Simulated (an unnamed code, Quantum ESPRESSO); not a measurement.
# Charging Hf(0001), 4 layers, part 5 of 6

How does the Fermi level of Hf(0001), 4 layers move as charge is added against a counter-electrode?

Quantum ESPRESSO 7.5; plane-wave DFT, PBE, GBRV ultrasoft pseudopotentials; geometry by the unnamed code with PAW datasets.

So far. Step 8 (SCF with pw.x: charge 0.0532 e): The electrode's potential over the Fermi level goes from 5.885 to 7.455 eV, the far face's from 4.473 to 4.460 eV. Step 8 (SCF with pw.x: charge 0.0532 e): Gauss's law asks for a slope of 180.95 q/A = 1.086 eV/Å in the gap; the run gives 1.092.

### 11. Ground state: constant Fermi level -3.5 eV

Input file mu1.in:

```
&control
  prefix = 'mu1'
  outdir = './out'
  pseudo_dir = './pseudo'
  calculation = 'scf'
  tprnfor = .true.
/
&system
  ibrav = 0
  nat = 4
  ntyp = 1
  ecutwfc = 40
  ecutrho = 200
  occupations = 'smearing'
  smearing = 'mv'
  degauss = 0.02
  assume_isolated = 'esm'
  esm_bc = 'bc3'
  lgcscf = .true.
  gcscf_mu = -3.5
  gcscf_conv_thr = 0.001
/
&electrons
  conv_thr = 1e-09
  mixing_beta = 0.2
  electron_maxstep = 160
  mixing_mode = 'TF'
  diagonalization = 'rmm-davidson'
  diago_rmm_conv = .false.
  diago_full_acc = .true.
/
ATOMIC_SPECIES
  Hf  178.4900  hf_pbe_v1.uspp.F.UPF
CELL_PARAMETERS angstrom
  3.19999999999411 0.00000000000000 0.00000000000000
  1.59999999999705 2.77128129210510 0.00000000000000
  0.00000000000000 0.00000000000000 22.59360000000000
ATOMIC_POSITIONS crystal
  Hf  0.666666666667 0.666666666667 -0.056440059061
  Hf  0.000000000000 0.000000000000 0.055591666739
  Hf  0.666666666667 0.666666666667 0.172429116563
  Hf  -0.000000000000 -0.000000000000 0.277741666596
K_POINTS automatic
  12 12 1 0 0 0
```

Started as:

```bash
$ OMP_NUM_THREADS=1 mpirun -n 4 pw.x -nk 4 -in mu1.in > mu1.out
```

Log:

```text
[banner, memory and clock lines left out]
Program PWSCF v.7.5 starts

          URL

     Message from routine iosys:
     eigenvalues have to be converged: diago_rmm_conv=.TRUE.
     Message from routine setup:
     using ibrav=0 with symmetry is DISCOURAGED, use correct ibrav instead

     G-vector sticks info

     bravais-lattice index     =            0
     lattice parameter (alat)  =       6.0471  a.u.
     unit-cell volume          =    1352.1119 (a.u.)^3
     number of atoms/cell      =            4
     number of atomic types    =            1
     number of electrons       =        48.00
     number of Kohn-Sham states=           29
     kinetic-energy cutoff     =      40.0000  Ry
     charge density cutoff     =     200.0000  Ry
     scf convergence threshold =      1.0E-09
     mixing beta               =       0.2000
     number of iterations used =            8  TF        mixing
     Exchange-correlation= SLA  PW   PBE  PBE
                           (   1   4   3   4   0   0   0)

     Effective Screening Medium Method
     Boundary Conditions: Vacuum-Slab-Metal
     total charge in unit cell        =   0.0000
     grid points for fit at edges     =        4

     >>>>> Grand-Canonical SCF is activated <<<<<
     Initial Total Charge  =     0.000000 e
     Target Fermi Energy   =    -3.500000 eV
     Thr. of Fermi Energy  =     0.001000 eV
     Wave-shift of Kerker  =     0.400000 bohr^-1
     Wave-shift of Hartree =     1.500000 bohr^-1
     Mixing Rate of Fermi  =     0.050000

     celldm(1)=   6.047124  celldm(2)=   0.000000  celldm(3)=   0.000000
     celldm(4)=   0.000000  celldm(5)=   0.000000  celldm(6)=   0.000000

     crystal axes: (cart. coord. in units of alat)
               a(1) = (   1.000000   0.000000   0.000000 )
               a(2) = (   0.500000   0.866025   0.000000 )
               a(3) = (   0.000000   0.000000   7.060500 )

     reciprocal axes: (cart. coord. in units 2 pi/alat)
               b(1) = (  1.000000 -0.577350  0.000000 )
               b(2) = (  0.000000  1.154701  0.000000 )
               b(3) = (  0.000000  0.000000  0.141633 )

     PseudoPot. # 1 for Hf read from file:
     ./pseudo/hf_pbe_v1.uspp.F.UPF
     Pseudo is Ultrasoft + core correction, Zval = 12.0
     Generated by new atomic code, or converted to UPF format
     Using radial grid of  921 points,  8 beta functions with:
                l(1) =   0
                l(2) =   0
                l(3) =   0
                l(4) =   1
                l(5) =   1
                l(6) =   2
                l(7) =   2
                l(8) =   3
     Q(r) pseudized with  6 coefficients,  rinner =    1.200   1.200   1.200
                                                       1.200   1.200   1.200
                                                       1.200

[...]
k(    6) = (   0.0000000   0.4811252   0.0000000), wk =   0.0833333
        k(    7) = (   0.0000000  -0.5773503   0.0000000), wk =   0.0416667
        k(    8) = (   0.0833333   0.1443376   0.0000000), wk =   0.0833333
        k(    9) = (   0.0833333   0.2405626   0.0000000), wk =   0.1666667
        k(   10) = (   0.0833333   0.3367877   0.0000000), wk =   0.1666667
        k(   11) = (   0.0833333   0.4330127   0.0000000), wk =   0.1666667
        k(   12) = (   0.0833333  -0.6254628   0.0000000), wk =   0.1666667
        k(   13) = (   0.1666667   0.2886751   0.0000000), wk =   0.0833333
        k(   14) = (   0.1666667   0.3849002   0.0000000), wk =   0.1666667
        k(   15) = (   0.1666667  -0.6735753   0.0000000), wk =   0.1666667
        k(   16) = (   0.1666667  -0.5773503   0.0000000), wk =   0.0833333
        k(   17) = (   0.2500000  -0.7216878   0.0000000), wk =   0.0833333
        k(   18) = (   0.2500000  -0.6254628   0.0000000), wk =   0.1666667
        k(   19) = (   0.3333333  -0.5773503   0.0000000), wk =   0.0277778

     Dense  grid:    64627 G-vectors     FFT dimensions: (  27,  27, 200)

     Smooth grid:    46095 G-vectors     FFT dimensions: (  25,  25, 180)

     Check: negative core charge=   -0.000019

     Initial potential from superposition of free atoms

     starting charge      40.0000, renormalised to      48.0000

     negative rho (up, down):  5.124E-01 0.000E+00
     Starting wfcs are   52 randomized atomic wfcs

     Self-consistent Calculation

     iteration #  1     ecut=    40.00 Ry     beta= 0.20
     Davidson diagonalization with overlap
     ethr =  1.00E-05,  avg # of iterations = 81.1

     negative rho (up, down):  4.646E-01 0.000E+00

     total energy              =    -636.76704171 Ry
     estimated scf accuracy    <       5.34088999 Ry

     total charge of GC-SCF    =       0.03374744 e
     the Fermi energy          =       3.39389306 eV
                        (error :       6.89389306 eV)

     iteration #  2     ecut=    40.00 Ry     beta= 0.20
     Davidson diagonalization with overlap
     ethr =  1.00E-05,  avg # of iterations = 84.4

     negative rho (up, down):  4.217E-01 0.000E+00

     total energy              =    -636.89828386 Ry
     estimated scf accuracy    <       3.09315350 Ry

     total charge of GC-SCF    =       0.04207363 e
     the Fermi energy          =      -2.18554875 eV
                        (error :       1.31445125 eV)

     iteration #  3     ecut=    40.00 Ry     beta= 0.20
     RMM-DIIS diagonalization
     c_bands:  6 eigenvalues not converged
     c_bands:  5 eigenvalues not converged
     c_bands:  7 eigenvalues not converged
     c_bands:  4 eigenvalues not converged
     c_bands:  1 eigenvalues not converged
     ethr =  1.00E-05,  avg # of iterations = 27.4

     negative rho (up, down):  3.874E-01 0.000E+00

     total energy              =    -634.74985981 Ry
     estimated scf accuracy    <       1.77961070 Ry

     total charge of GC-SCF    =       0.03600623 e
     the Fermi energy          =      -6.02775874 eV
                        (error :       2.52775874 eV)

     iteration #  4     ecut=    40.00 Ry     beta= 0.20
     RMM-DIIS diagonalization
     c_bands:  5 eigenvalues not converged
[MPI's abort notice left out]

"abort". This may have caused other processes in the application to be
terminated by signals sent by prterun (as reported here).
```

The run ended with an error.

### 12. SCF with pw.x: between two electrodes with a field of -0.004 Ry/bohr

bc2 puts electrodes at both ends of the cell; esm_efield times the cell length sets the bias between them, and the slab stays neutral.

Input file bc2.in:

```
&control
  prefix = 'bc2'
  outdir = './out'
  pseudo_dir = './pseudo'
  calculation = 'scf'
  tprnfor = .true.
/
&system
  ibrav = 0
  nat = 4
  ntyp = 1
  ecutwfc = 40
  ecutrho = 200
  occupations = 'smearing'
  smearing = 'mv'
  degauss = 0.02
  assume_isolated = 'esm'
  esm_bc = 'bc2'
  esm_efield = -0.004
/
&electrons
  conv_thr = 1e-07
  mixing_beta = 0.4
  electron_maxstep = 120
  mixing_mode = 'local-TF'
/
ATOMIC_SPECIES
  Hf  178.4900  hf_pbe_v1.uspp.F.UPF
CELL_PARAMETERS angstrom
  3.19999999999411 0.00000000000000 0.00000000000000
  1.59999999999705 2.77128129210510 0.00000000000000
  0.00000000000000 0.00000000000000 22.59360000000000
ATOMIC_POSITIONS crystal
  Hf  0.666666666667 0.666666666667 -0.167090862828
  Hf  0.000000000000 0.000000000000 -0.055059137028
  Hf  0.666666666667 0.666666666667 0.061778312795
  Hf  -0.000000000000 -0.000000000000 0.167090862828
K_POINTS automatic
  12 12 1 0 0 0
```

Started as:

```bash
$ OMP_NUM_THREADS=1 mpirun -n 4 pw.x -nk 4 -in bc2.in > bc2.out
```

Log:

```text
[banner, memory and clock lines left out]
Program PWSCF v.7.5 starts
[citation notice left out]

[...]
Message from routine setup:
[...]
bravais-lattice index     =            0
     lattice parameter (alat)  =       6.0471  a.u.
     unit-cell volume          =    1352.1119 (a.u.)^3
     number of atoms/cell      =            4
     number of atomic types    =            1
     number of electrons       =        48.00
     number of Kohn-Sham states=           29
     kinetic-energy cutoff     =      40.0000  Ry
     charge density cutoff     =     200.0000  Ry
     scf convergence threshold =      1.0E-07
     mixing beta               =       0.4000
     number of iterations used =            8  local-TF  mixing
     Exchange-correlation= SLA  PW   PBE  PBE
                           (   1   4   3   4   0   0   0)

     Effective Screening Medium Method
     Boundary Conditions: Metal-Slab-Metal
     total charge in unit cell        =   0.0000
     field strength                   =  -0.0040 Ry/a.u.
     grid points for fit at edges     =        4

[...]
PseudoPot. # 1 for Hf read from file:
     ./pseudo/hf_pbe_v1.uspp.F.UPF
     Pseudo is Ultrasoft + core correction, Zval = 12.0
     Generated by new atomic code, or converted to UPF format
     Using radial grid of  921 points,  8 beta functions with:
                l(1) =   0
                l(2) =   0
                l(3) =   0
                l(4) =   1
                l(5) =   1
                l(6) =   2
                l(7) =   2
                l(8) =   3
     Q(r) pseudized with  6 coefficients,  rinner =    1.200   1.200   1.200
                                                       1.200   1.200   1.200
                                                       1.200

     atomic species   valence    mass     pseudopotential
     Hf               12.00   178.49000     Hf( 1.00)

      6 Sym. Ops. (no inversion) found

[...]
number of k points=    19  Marzari-Vanderbilt smearing, width (Ry)=  0.0200
[...]
Dense  grid:    64627 G-vectors     FFT dimensions: (  27,  27, 200)

     Smooth grid:    46095 G-vectors     FFT dimensions: (  25,  25, 180)

     Check: negative core charge=   -0.000019

     Initial potential from superposition of free atoms

     starting charge      40.0000, renormalised to      48.0000

     negative rho (up, down):  5.119E-01 0.000E+00
     Starting wfcs are   52 randomized atomic wfcs

     Self-consistent Calculation

     iteration #  1     ecut=    40.00 Ry     beta= 0.40
     Davidson diagonalization with overlap
     ethr =  1.00E-02,  avg # of iterations =  3.3

     negative rho (up, down):  4.956E-01 0.000E+00

     total energy              =    -638.45415586 Ry
     estimated scf accuracy    <      12.51153915 Ry

     iteration #  2     ecut=    40.00 Ry     beta= 0.40
[...]
negative rho (up, down):  5.428E-01 0.000E+00

[...]
total energy              =    -634.78522533 Ry
     estimated scf accuracy    <       7.19086165 Ry

     iteration #  3     ecut=    40.00 Ry     beta= 0.40
[...]
negative rho (up, down):  5.987E-01 0.000E+00

[...]
total energy              =    -635.41153792 Ry
     estimated scf accuracy    <       1.64556108 Ry

     iteration #  4     ecut=    40.00 Ry     beta= 0.40
[...]
negative rho (up, down):  6.516E-01 0.000E+00

[...]
total energy              =    -635.22443791 Ry
     estimated scf accuracy    <       1.03458947 Ry

     iteration #  5     ecut=    40.00 Ry     beta= 0.40
[...]
c_bands:  4 eigenvalues not converged
     c_bands:  3 eigenvalues not converged
[...]
negative rho (up, down):  6.547E-01 0.000E+00

[...]
total energy              =    -635.69615214 Ry
     estimated scf accuracy    <       0.33000549 Ry

     iteration #  6     ecut=    40.00 Ry     beta= 0.40
[...]
c_bands:  3 eigenvalues not converged
     c_bands:  4 eigenvalues not converged
     c_bands:  5 eigenvalues not converged
[...]
negative rho (up, down):  6.423E-01 0.000E+00

[...]
total energy              =    -635.86881532 Ry
     estimated scf accuracy    <       0.98188002 Ry

[...]
iteration # 30     ecut=    40.00 Ry     beta= 0.40
[...]
negative rho (up, down):  4.432E-01 0.000E+00

[...]
total energy              =    -635.71385273 Ry
     estimated scf accuracy    <       0.00000053 Ry

     iteration # 31     ecut=    40.00 Ry     beta= 0.40
[...]
c_bands:  1 eigenvalues not converged
     c_bands:  1 eigenvalues not converged
[...]
negative rho (up, down):  4.432E-01 0.000E+00

[...]
total energy              =    -635.71385786 Ry
     estimated scf accuracy    <       0.00000038 Ry

     iteration # 32     ecut=    40.00 Ry     beta= 0.40
[...]
c_bands:  1 eigenvalues not converged
[...]
negative rho (up, down):  4.433E-01 0.000E+00

[...]
total energy              =    -635.71386958 Ry
     estimated scf accuracy    <       0.00000020 Ry

     iteration # 33     ecut=    40.00 Ry     beta= 0.40
[...]
c_bands:  1 eigenvalues not converged
[...]
negative rho (up, down):  4.432E-01 0.000E+00

[...]
End of self-consistent calculation

          k = 0.0000 0.0000 0.0000 (  5713 PWs)   bands (ev):

   -67.8473 -67.7249 -67.4448 -67.3180 -36.6829 -36.6168 -36.1636 -36.1636
   -36.1436 -36.0668 -36.0668 -35.8196 -35.8114 -35.8114 -35.6940 -35.6940
   -12.5059 -11.5597 -10.2689  -9.4513  -5.8754  -5.6386  -5.2011  -4.8949
    -4.5335  -4.5333  -4.4276  -4.4166  -4.2673

          k = 0.0000 0.0962 0.0000 (  5723 PWs)   bands (ev):

   -67.8450 -67.7224 -67.4424 -67.3158 -36.6719 -36.6094 -36.2126 -36.1728
   -36.1473 -36.0959 -36.0765 -35.8558 -35.8205 -35.8100 -35.7284 -35.7018
   -12.3011 -11.3597 -10.0687  -9.2406  -5.9544  -5.6901  -5.3545  -5.0139
    -4.7217  -4.7044  -4.3781  -4.1177  -3.9383

[...]
the Fermi energy is    -5.6134 ev

!    total energy              =    -635.71389965 Ry
     estimated scf accuracy    <       0.00000006 Ry
     smearing contrib. (-TS)   =      -0.00253524 Ry
     internal energy E=F+TS    =    -635.71136442 Ry

     The total energy is F=E-TS. E is the sum of the following terms:
     one-electron contribution =  -13886.14894359 Ry
     hartree contribution      =    6924.17594346 Ry
     xc contribution           =    -302.65031787 Ry
     ewald contribution        =    6628.91195359 Ry

     convergence has been achieved in  33 iterations

     negative rho (up, down):  4.432E-01 0.000E+00

     Forces acting on atoms (cartesian axes, Ry/au):

     atom    1 type  1   force =     0.00000000    0.00000000    0.02585320
     atom    2 type  1   force =     0.00000000    0.00000000   -0.02705347
     atom    3 type  1   force =     0.00000000    0.00000000    0.00200535
     atom    4 type  1   force =     0.00000000    0.00000000   -0.00099000

     Total force =     0.037487     Total SCF correction =     0.000970

[...]
```

Numbers from this step:

```
Fermi energy                                                   : -5.613 eV
slope of the potential below                                   : 0.2314 eV/Å
vacuum line at the lower end of the cell, over the Fermi level : 3.293 eV
slope of the potential above                                   : 0.2353 eV/Å
vacuum line at the upper end of the cell, over the Fermi level : 5.615 eV
```

Electrostatic potential energy of an electron; zero at the Fermi level. Potential energy, planar mean against z:

```csv
z (Å),"potential energy, planar mean (eV)"
-11.0,3.36
-10.5,3.48
-10.0,3.59
-9.5,3.71
-9.0,3.83
-8.5,3.94
-8.0,4.05
-7.5,4.14
-7.0,4.20
-6.5,4.17
-6.0,3.89
-5.5,2.95
-5.0,0.372
-4.5,-5.33
-4.0,-7.74
-3.5,-7.51
-3.0,-4.14
-2.5,-0.457
-2.0,-4.28
-1.5,-7.32
-1.0,-7.44
-0.5,-4.65
0.0,-0.156
0.5,-2.87
1.0,-7.31
1.5,-7.10
2.0,-5.86
2.5,-1.62
3.0,-4.33
3.5,-7.44
4.0,-7.69
4.5,-5.35
5.0,0.291
5.5,2.87
6.0,3.90
6.5,4.33
7.0,4.56
7.5,4.71
8.0,4.84
8.5,4.96
9.0,5.07
9.5,5.19
10.0,5.31
10.5,5.43
11.0,5.54
```

The set field of -0.103 V/Å over 22.6 Å is a bias of 2.32 V; the two ends of the cell differ by 2.32 eV. The slope in the vacuum is 0.235 eV/Å in size, more than the set field, because the slab carries little of the drop.

(Continued in part 6 of 6.)

[Logs are printed without paths, hosts, clocks, repeated set-up lines and the standing remarks that a program may print on its own settings, such as how far it seeks lower states.]

[Hosts, paths, dates, database ids (printed as entryN), source tags and the programs' standing remarks are cut or masked in the printed files.]

[Maps of the electrostatic potential energy from the unnamed code leave out the sawtooth potential of an applied field or a dipole correction, so their vacuum need not be flat; planar profiles and work functions include it.]
